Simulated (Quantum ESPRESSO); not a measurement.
# Collinear magnetic orders of RbMnF3 with Quantum ESPRESSO

Wanted: the moments of RbMnF3 and the energy of each order that was tried.

Program: Quantum ESPRESSO 7.5. Level of theory: PBEsol; plane waves with GBRV 1.5 PBEsol potentials, no spin-orbit coupling. Results are calculated unless marked as measured.

## Step 1: The starting structure

The structure is cubic, space group Pm-3m (No. 221). The conventional cell has a = 4.232 Å, b = 4.232 Å, c = 4.232 Å, α = 90.00°, β = 90.00°, γ = 90.00°. Nearest to Rb lie 12 F at 2.99 Å. Nearest to Mn lie 6 F at 2.12 Å. F has 2 Mn at 2.12 Å and 4 Rb at 2.99 Å nearest. Farther neighbours and most contacts between anions are not listed.

The cell comes from Materials Project 2023-11-01, a database of computed structures, and need not be the stable phase.

## Step 2: Start 1: ferro +

The signs are those of the starting moments on the seeded atoms, the atoms that are given a moment.

pw.in

```
&CONTROL
  calculation = 'scf'
  prefix = 'pwscf'
  outdir = './tmp'
  pseudo_dir = './pseudo'
  disk_io = 'nowf'
/
&SYSTEM
  ibrav = 0
  nat = 5
  ntyp = 3
  ecutwfc = 40
  ecutrho = 280
  nbnd = 34
  occupations = 'smearing'
  smearing = 'fd'
  degauss = 0.00367493
  nspin = 2
  starting_magnetization(1) = 0
  starting_magnetization(2) = 0.3
  starting_magnetization(3) = 0
/
&ELECTRONS
  conv_thr = 1d-08
  electron_maxstep = 150
  mixing_beta = 0.3
/
ATOMIC_SPECIES
Rb     85.4678 rb_pbesol_v1.uspp.F.UPF
Mn     54.9380 mn_pbesol_v1.5.uspp.F.UPF
F      18.9984 f_pbesol_v1.4.uspp.F.UPF
CELL_PARAMETERS angstrom
   4.2324721400    0.0000000000    0.0000000000
   0.0000000000    4.2324721400    0.0000000000
   0.0000000000    0.0000000000    4.2324721400
ATOMIC_POSITIONS crystal
Rb      0.0000000000    0.0000000000    0.0000000000
Mn      0.5000000000    0.5000000000    0.5000000000
F       0.5000000000    0.0000000000    0.5000000000
F       0.5000000000    0.5000000000    0.0000000000
F       0.0000000000    0.5000000000    0.5000000000
K_POINTS automatic
6 6 6 0 0 0
```

Command:

```
> OMP_NUM_THREADS=1 mpirun -n 4 pw.x -nk 4 -in pw.in > pw.out
```

Log:

```text
Program PWSCF v.7.5 starts

     Message from routine setup:
     using ibrav=0 with symmetry is DISCOURAGED, use correct ibrav instead

     K-points division:     npool     =       4
     Subspace diagonalization in iterative solution of the eigenvalue problem:

     G-vector sticks info
     --------------------
     sticks:   dense  smooth     PW     G-vecs:    dense   smooth      PW
     Sum        1433     805    241                40483    17461    2945

     Using Slab Decomposition

     bravais-lattice index     =            0
     lattice parameter (alat)  =       7.9982  a.u.
     unit-cell volume          =     511.6570 (a.u.)^3
     number of atoms/cell      =            5
     number of atomic types    =            3
     number of electrons       =        45.00
     number of Kohn-Sham states=           34
     kinetic-energy cutoff     =      40.0000  Ry
     charge density cutoff     =     280.0000  Ry
     scf convergence threshold =      1.0E-08
     mixing beta               =       0.3000
     number of iterations used =            8  plain     mixing
     Exchange-correlation= SLA  PW   PSX  PSC
                           (   1   4  10   8   0   0   0)

     celldm(1)=   7.998213  celldm(2)=   0.000000  celldm(3)=   0.000000
     celldm(4)=   0.000000  celldm(5)=   0.000000  celldm(6)=   0.000000

     crystal axes: (cart. coord. in units of alat)
               a(1) = (   1.000000   0.000000   0.000000 )
               a(2) = (   0.000000   1.000000   0.000000 )
               a(3) = (   0.000000   0.000000   1.000000 )

     reciprocal axes: (cart. coord. in units 2 pi/alat)
               b(1) = (  1.000000  0.000000  0.000000 )
               b(2) = (  0.000000  1.000000  0.000000 )
               b(3) = (  0.000000  0.000000  1.000000 )

     PseudoPot. # 1 for Rb read from file:
     rb_pbesol_v1.uspp.F.UPF
     Pseudo is Ultrasoft + core correction, Zval =  9.0
     Generated by new atomic code, or converted to UPF format
     Using radial grid of  881 points,  6 beta functions with:
                l(1) =   0
                l(2) =   0
                l(3) =   1
                l(4) =   1
                l(5) =   2
                l(6) =   2
     Q(r) pseudized with  8 coefficients,  rinner =    1.900   1.900   1.900
                                                       1.900   1.900

     PseudoPot. # 2 for Mn read from file:
     mn_pbesol_v1.5.uspp.F.UPF
     Pseudo is Ultrasoft + core correction, Zval = 15.0
     Generated by new atomic code, or converted to UPF format
     Using radial grid of  859 points,  6 beta functions with:
                l(1) =   0
                l(2) =   0
                l(3) =   1
                l(4) =   1
                l(5) =   2
                l(6) =   2
     Q(r) pseudized with  8 coefficients,  rinner =    0.950   0.950   0.950
                                                       0.950   0.950

     PseudoPot. # 3 for F  read from file:
     f_pbesol_v1.4.uspp.F.UPF
     Pseudo is Ultrasoft, Zval =  7.0
     Generated by new atomic code, or converted to UPF format
     Using radial grid of  799 points,  4 beta functions with:
                l(1) =   0
                l(2) =   0
                l(3) =   1
                l(4) =   1
     Q(r) pseudized with  8 coefficients,  rinner =    0.950   0.950   0.950

     atomic species   valence    mass     pseudopotential
     Rb                9.00    85.46780     Rb( 1.00)
     Mn               15.00    54.93800     Mn( 1.00)
     F                 7.00    18.99840     F ( 1.00)

     Starting magnetic structure
     atomic species   magnetization
     Rb              0.000
     Mn              0.300
     F               0.000

     48 Sym. Ops., with inversion, found

   Cartesian axes

     site n.     atom                  positions (alat units)
         1        Rb     tau(   1) = (   0.0000000   0.0000000   0.0000000  )
         2        Mn     tau(   2) = (   0.5000000   0.5000000   0.5000000  )
         3        F      tau(   3) = (   0.5000000   0.0000000   0.5000000  )
         4        F      tau(   4) = (   0.5000000   0.5000000   0.0000000  )
         5        F      tau(   5) = (   0.0000000   0.5000000   0.5000000  )

     number of k points=    20  Fermi-Dirac smearing, width (Ry)=  0.0037
                       cart. coord. in units 2pi/alat
        k(    1) = (   0.0000000   0.0000000   0.0000000), wk =   0.0046296
        k(    2) = (   0.0000000   0.0000000   0.1666667), wk =   0.0277778
        k(    3) = (   0.0000000   0.0000000   0.3333333), wk =   0.0277778
        k(    4) = (   0.0000000   0.0000000  -0.5000000), wk =   0.0138889
        k(    5) = (   0.0000000   0.1666667   0.1666667), wk =   0.0555556
        [... 15 further k-points ...]

     Dense  grid:    40483 G-vectors     FFT dimensions: (  45,  45,  45)

     Smooth grid:    17461 G-vectors     FFT dimensions: (  36,  36,  36)

     Check: negative core charge=   -0.000023
     Generating pointlists ...
     new r_m :   0.2917 (alat units)  2.3329 (a.u.) for type    1
     new r_m :   0.2063 (alat units)  1.6496 (a.u.) for type    2
     new r_m :   0.2063 (alat units)  1.6496 (a.u.) for type    3

     Initial potential from superposition of free atoms

     starting charge      43.9942, renormalised to      45.0000

     negative rho (up, down):  3.560E-02 3.562E-02
     Starting wfcs are   35 randomized atomic wfcs

     Self-consistent Calculation

     iteration #  1     ecut=    40.00 Ry     beta= 0.30
     Davidson diagonalization with overlap
     ethr =  1.00E-02,  avg # of iterations =  4.0

     Threshold (ethr) on eigenvalues was too large:
     Diagonalizing with lowered threshold

     Davidson diagonalization with overlap
     ethr =  9.17E-04,  avg # of iterations =  1.3

     negative rho (up, down):  3.513E-02 3.514E-02

     total energy              =    -410.10987121 Ry
     estimated scf accuracy    <       0.42217499 Ry

     total magnetization       =     4.98 Bohr mag/cell
     absolute magnetization    =     4.98 Bohr mag/cell

     iteration #  2     ecut=    40.00 Ry     beta= 0.30
     Davidson diagonalization with overlap
     ethr =  9.38E-04,  avg # of iterations =  2.4

     negative rho (up, down):  3.498E-02 3.498E-02

     total energy              =    -410.18477147 Ry
     estimated scf accuracy    <       0.03803398 Ry

     total magnetization       =     5.00 Bohr mag/cell
     absolute magnetization    =     5.00 Bohr mag/cell

     iteration #  3     ecut=    40.00 Ry     beta= 0.30
     Davidson diagonalization with overlap
     ethr =  8.45E-05,  avg # of iterations =  2.3

     negative rho (up, down):  3.495E-02 3.495E-02

     total energy              =    -410.18857856 Ry
     estimated scf accuracy    <       0.01571736 Ry

     total magnetization       =     5.00 Bohr mag/cell
     absolute magnetization    =     5.00 Bohr mag/cell

     [... further iterations left out ...]

     iteration #  8     ecut=    40.00 Ry     beta= 0.30
     Davidson diagonalization with overlap
     ethr =  6.04E-09,  avg # of iterations =  2.0

     negative rho (up, down):  3.503E-02 3.503E-02

     total energy              =    -410.19049975 Ry
     estimated scf accuracy    <       0.00000054 Ry

     total magnetization       =     5.00 Bohr mag/cell
     absolute magnetization    =     5.01 Bohr mag/cell

     iteration #  9     ecut=    40.00 Ry     beta= 0.30
     Davidson diagonalization with overlap
     ethr =  1.20E-09,  avg # of iterations =  2.1

     negative rho (up, down):  3.503E-02 3.503E-02

     total energy              =    -410.19049993 Ry
     estimated scf accuracy    <       0.00000006 Ry

     total magnetization       =     5.00 Bohr mag/cell
     absolute magnetization    =     5.01 Bohr mag/cell

     iteration # 10     ecut=    40.00 Ry     beta= 0.30
     Davidson diagonalization with overlap
     ethr =  1.31E-10,  avg # of iterations =  2.6

     negative rho (up, down):  3.504E-02 3.503E-02

     total energy              =    -410.19049996 Ry
     estimated scf accuracy    <       0.00000003 Ry

     total magnetization       =     5.00 Bohr mag/cell
     absolute magnetization    =     5.01 Bohr mag/cell

     iteration # 11     ecut=    40.00 Ry     beta= 0.30
     Davidson diagonalization with overlap
     ethr =  5.74E-11,  avg # of iterations =  2.5

     negative rho (up, down):  3.504E-02 3.503E-02

     Magnetic moment per site  (integrated on atomic sphere of radius R)
     atom   1 (R=0.292)  charge=  7.3425  magn=  0.0007
     atom   2 (R=0.206)  charge= 12.3761  magn=  4.1771
     atom   3 (R=0.206)  charge=  6.6992  magn=  0.0755
     atom   4 (R=0.206)  charge=  6.6992  magn=  0.0755
     atom   5 (R=0.206)  charge=  6.6992  magn=  0.0755

     End of self-consistent calculation

     [... lines left out ...]
     the Fermi energy is     8.4379 ev

!    total energy              =    -410.19049999 Ry
     estimated scf accuracy    <          3.7E-09 Ry
     smearing contrib. (-TS)   =      -0.00000000 Ry
     internal energy E=F+TS    =    -410.19049999 Ry

     The total energy is F=E-TS. E is the sum of the following terms:
     one-electron contribution =    -240.08927654 Ry
     hartree contribution      =     141.48872294 Ry
     xc contribution           =     -67.32160185 Ry
     ewald contribution        =    -244.26834454 Ry

     total magnetization       =     5.00 Bohr mag/cell
     absolute magnetization    =     5.01 Bohr mag/cell

     convergence has been achieved in  11 iterations

=------------------------------------------------------------------------------=
   JOB DONE.
=------------------------------------------------------------------------------=
```

It took 16 s on 4 MPI ranks of Arm Neoverse V2, shared host; peak memory 0.45 GiB.

Spin moment in the atom's sphere by atom:

```csv
atom,spin moment in the atom's sphere (μB)
Rb1,0.00
Mn2,4.18
F3,0.08
F4,0.08
F5,0.08
```

Read from the output:

```
smearing term TS       : 3.53e-8 eV
magnetization          : 5 μB
absolute magnetization : 5.006 μB
final state            : ferromagnetic
```

## Step 3: Run 2 (antiferro q=(0,0,1/2) +−)

This order needs a doubled cell of 10 atoms. The wavevector q is in fractions of the reciprocal vectors of the crystal's primitive cell, as the cells of these inputs are built from it; moments change sign between cells as cos(2π q·R).

pw.in

```
&CONTROL
  calculation = 'scf'
  prefix = 'pwscf'
  outdir = './tmp'
  pseudo_dir = './pseudo'
  disk_io = 'nowf'
/
&SYSTEM
  ibrav = 0
  nat = 10
  ntyp = 4
  ecutwfc = 40
  ecutrho = 280
  nbnd = 59
  occupations = 'smearing'
  smearing = 'fd'
  degauss = 0.00367493
  nspin = 2
  starting_magnetization(1) = 0
  starting_magnetization(2) = 0.3
  starting_magnetization(3) = -0.3
  starting_magnetization(4) = 0
/
&ELECTRONS
  conv_thr = 2d-08
  electron_maxstep = 150
  mixing_beta = 0.3
/
ATOMIC_SPECIES
Rb     85.4678 rb_pbesol_v1.uspp.F.UPF
Mn1    54.9380 mn_pbesol_v1.5.uspp.F.UPF
Mn2    54.9380 mn_pbesol_v1.5.uspp.F.UPF
F      18.9984 f_pbesol_v1.4.uspp.F.UPF
CELL_PARAMETERS angstrom
   4.2324721400    0.0000000000    0.0000000000
   0.0000000000    4.2324721400    0.0000000000
   0.0000000000    0.0000000000    8.4649442800
ATOMIC_POSITIONS crystal
Rb      0.0000000000    0.0000000000    0.0000000000
Rb      0.0000000000    0.0000000000    0.5000000000
Mn1     0.5000000000    0.5000000000    0.2500000000
Mn2     0.5000000000    0.5000000000    0.7500000000
F       0.5000000000    0.0000000000    0.2500000000
F       0.5000000000    0.0000000000    0.7500000000
F       0.5000000000    0.5000000000    0.0000000000
F       0.5000000000    0.5000000000    0.5000000000
F       0.0000000000    0.5000000000    0.2500000000
F       0.0000000000    0.5000000000    0.7500000000
K_POINTS automatic
6 6 3 0 0 0
```

Log:

```text
[banner, memory and clock lines left out]
Program PWSCF v.7.5 starts

     Message from routine setup:
     using ibrav=0 with symmetry is DISCOURAGED, use correct ibrav instead

     bravais-lattice index     =            0
     lattice parameter (alat)  =       7.9982  a.u.
     unit-cell volume          =    1023.3140 (a.u.)^3
     number of atoms/cell      =           10
     number of atomic types    =            4
     number of electrons       =        90.00
     number of Kohn-Sham states=           59
     kinetic-energy cutoff     =      40.0000  Ry
     charge density cutoff     =     280.0000  Ry
     scf convergence threshold =      2.0E-08
     mixing beta               =       0.3000
     number of iterations used =            8  plain     mixing
     Exchange-correlation= SLA  PW   PSX  PSC
                           (   1   4  10   8   0   0   0)

     celldm(1)=   7.998213  celldm(2)=   0.000000  celldm(3)=   0.000000
     celldm(4)=   0.000000  celldm(5)=   0.000000  celldm(6)=   0.000000

     crystal axes: (cart. coord. in units of alat)
               a(1) = (   1.000000   0.000000   0.000000 )
               a(2) = (   0.000000   1.000000   0.000000 )
               a(3) = (   0.000000   0.000000   2.000000 )

     reciprocal axes: (cart. coord. in units 2 pi/alat)
               b(1) = (  1.000000  0.000000  0.000000 )
               b(2) = (  0.000000  1.000000  0.000000 )
               b(3) = (  0.000000  0.000000  0.500000 )

     PseudoPot. # 1 for Rb read from file:
     rb_pbesol_v1.uspp.F.UPF
     Pseudo is Ultrasoft + core correction, Zval =  9.0

     PseudoPot. # 2 for Mn read from file:
     mn_pbesol_v1.5.uspp.F.UPF
     Pseudo is Ultrasoft + core correction, Zval = 15.0

     PseudoPot. # 3 for Mn read from file:
     mn_pbesol_v1.5.uspp.F.UPF
     Pseudo is Ultrasoft + core correction, Zval = 15.0

     PseudoPot. # 4 for F  read from file:
     f_pbesol_v1.4.uspp.F.UPF
     Pseudo is Ultrasoft, Zval =  7.0

     atomic species   valence    mass     pseudopotential
     Rb                9.00    85.46780     Rb( 1.00)
     Mn1              15.00    54.93800     Mn( 1.00)
     Mn2              15.00    54.93800     Mn( 1.00)
     F                 7.00    18.99840     F ( 1.00)

     Starting magnetic structure
     atomic species   magnetization
     Rb              0.000
     Mn1             0.300
     Mn2            -0.300
     F               0.000

     16 Sym. Ops., with inversion, found ( 8 have fractional translation)

   Cartesian axes

     site n.     atom                  positions (alat units)
         1        Rb     tau(   1) = (   0.0000000   0.0000000   0.0000000  )
         2        Rb     tau(   2) = (   0.0000000   0.0000000   1.0000000  )
         3        Mn1    tau(   3) = (   0.5000000   0.5000000   0.5000000  )
         4        Mn2    tau(   4) = (   0.5000000   0.5000000   1.5000000  )
         5        F      tau(   5) = (   0.5000000   0.0000000   0.5000000  )
         6        F      tau(   6) = (   0.5000000   0.0000000   1.5000000  )
         7        F      tau(   7) = (   0.5000000   0.5000000   0.0000000  )
         8        F      tau(   8) = (   0.5000000   0.5000000   1.0000000  )
         9        F      tau(   9) = (   0.0000000   0.5000000   0.5000000  )
        10        F      tau(  10) = (   0.0000000   0.5000000   1.5000000  )

     number of k points=    20  Fermi-Dirac smearing, width (Ry)=  0.0037
                       cart. coord. in units 2pi/alat
        k(    1) = (   0.0000000   0.0000000   0.0000000), wk =   0.0092593
        k(    2) = (   0.0000000   0.0000000   0.1666667), wk =   0.0185185
        k(    3) = (   0.0000000   0.1666667   0.0000000), wk =   0.0370370
        k(    4) = (   0.0000000   0.1666667   0.1666667), wk =   0.0740741
        k(    5) = (   0.0000000   0.3333333   0.0000000), wk =   0.0370370
        [... 15 further k-points ...]

     Dense  grid:    80981 G-vectors     FFT dimensions: (  45,  45,  90)

     Smooth grid:    34957 G-vectors     FFT dimensions: (  36,  36,  72)

     Check: negative core charge=   -0.000023
     Generating pointlists ...
     new r_m :   0.2917 (alat units)  2.3329 (a.u.) for type    1
     new r_m :   0.2063 (alat units)  1.6496 (a.u.) for type    2
     new r_m :   0.2063 (alat units)  1.6496 (a.u.) for type    3
     new r_m :   0.2063 (alat units)  1.6496 (a.u.) for type    4

     Initial potential from superposition of free atoms

     starting charge      87.9883, renormalised to      90.0000

     negative rho (up, down):  7.122E-02 7.122E-02
     Starting wfcs are   70 randomized atomic wfcs

     Self-consistent Calculation

     iteration #  1     ecut=    40.00 Ry     beta= 0.30
     Davidson diagonalization with overlap
     ethr =  1.00E-02,  avg # of iterations =  2.0

     Threshold (ethr) on eigenvalues was too large:
     Diagonalizing with lowered threshold

     Davidson diagonalization with overlap
     ethr =  8.81E-04,  avg # of iterations =  1.6

     negative rho (up, down):  7.026E-02 7.026E-02

     total energy              =    -820.23503700 Ry
     estimated scf accuracy    <       0.81516970 Ry

     total magnetization       =     0.00 Bohr mag/cell
     absolute magnetization    =     9.69 Bohr mag/cell

     iteration #  2     ecut=    40.00 Ry     beta= 0.30
     Davidson diagonalization with overlap
     ethr =  9.06E-04,  avg # of iterations =  2.7

     negative rho (up, down):  6.995E-02 6.995E-02

     total energy              =    -820.37342322 Ry
     estimated scf accuracy    <       0.07629714 Ry

     total magnetization       =    -0.00 Bohr mag/cell
     absolute magnetization    =     9.78 Bohr mag/cell

     [... further iterations left out ...]

     iteration # 10     ecut=    40.00 Ry     beta= 0.30
     Davidson diagonalization with overlap
     ethr =  1.13E-10,  avg # of iterations =  2.7

     negative rho (up, down):  7.007E-02 7.007E-02

     total energy              =    -820.38499776 Ry
     estimated scf accuracy    <       0.00000002 Ry

     total magnetization       =    -0.00 Bohr mag/cell
     absolute magnetization    =     9.82 Bohr mag/cell

     iteration # 11     ecut=    40.00 Ry     beta= 0.30
     Davidson diagonalization with overlap
     ethr =  2.38E-11,  avg # of iterations =  2.7

     negative rho (up, down):  7.007E-02 7.007E-02

     Magnetic moment per site  (integrated on atomic sphere of radius R)
     atom   1 (R=0.292)  charge=  7.3424  magn= -0.0000
     atom   2 (R=0.292)  charge=  7.3424  magn= -0.0000
     atom   3 (R=0.206)  charge= 12.3781  magn=  4.1566
     atom   4 (R=0.206)  charge= 12.3781  magn= -4.1566
     atom   5 (R=0.206)  charge=  6.6988  magn=  0.0732
     atom   6 (R=0.206)  charge=  6.6988  magn= -0.0732
     atom   7 (R=0.206)  charge=  6.6976  magn=  0.0000
     atom   8 (R=0.206)  charge=  6.6976  magn=  0.0000
     atom   9 (R=0.206)  charge=  6.6988  magn=  0.0732
     atom  10 (R=0.206)  charge=  6.6988  magn= -0.0732

     End of self-consistent calculation

     [... lines left out ...]
     the Fermi energy is     8.5023 ev

!    total energy              =    -820.38499781 Ry
     estimated scf accuracy    <          2.0E-09 Ry
     smearing contrib. (-TS)   =      -0.00000000 Ry
     internal energy E=F+TS    =    -820.38499781 Ry

     The total energy is F=E-TS. E is the sum of the following terms:
     one-electron contribution =    -480.20864779 Ry
     hartree contribution      =     282.99086262 Ry
     xc contribution           =    -134.63052357 Ry
     ewald contribution        =    -488.53668907 Ry

     total magnetization       =     0.00 Bohr mag/cell
     absolute magnetization    =     9.82 Bohr mag/cell

     convergence has been achieved in  11 iterations
```

The job ended after 66 s (4 MPI ranks; peak memory 0.83 GiB; 4.4 min of CPU time).

Spin moment in the atom's sphere by atom:

```csv
atom,spin moment in the atom's sphere (μB)
Rb1,0.00
Rb2,0.00
Mn3,4.16
Mn4,-4.16
F5,0.07
F6,-0.07
F7,0.00
F8,0.00
F9,0.07
F10,-0.07
```

This step gave:

* smearing term TS: 1.14e-8 eV
* magnetization: 0 μB
* absolute magnetization: 9.817 μB
* final state: antiferromagnetic

(Continued in part 2 of 2.)

[Logs and program files are shortened in this print: banners, set-up blocks, solver, clock and traceback lines can be left out without a mark of their own.]

[Logs are printed without paths, hosts, clocks, repeated set-up lines and the standing remarks that a program may print on its own settings, such as how far it seeks lower states.]

[Hosts, paths, dates, database ids (printed as entryN), source tags and the programs' standing remarks are cut or masked in the printed files.]

[Where a cell is said to come from a database of computed structures, the database is the Materials Project.]
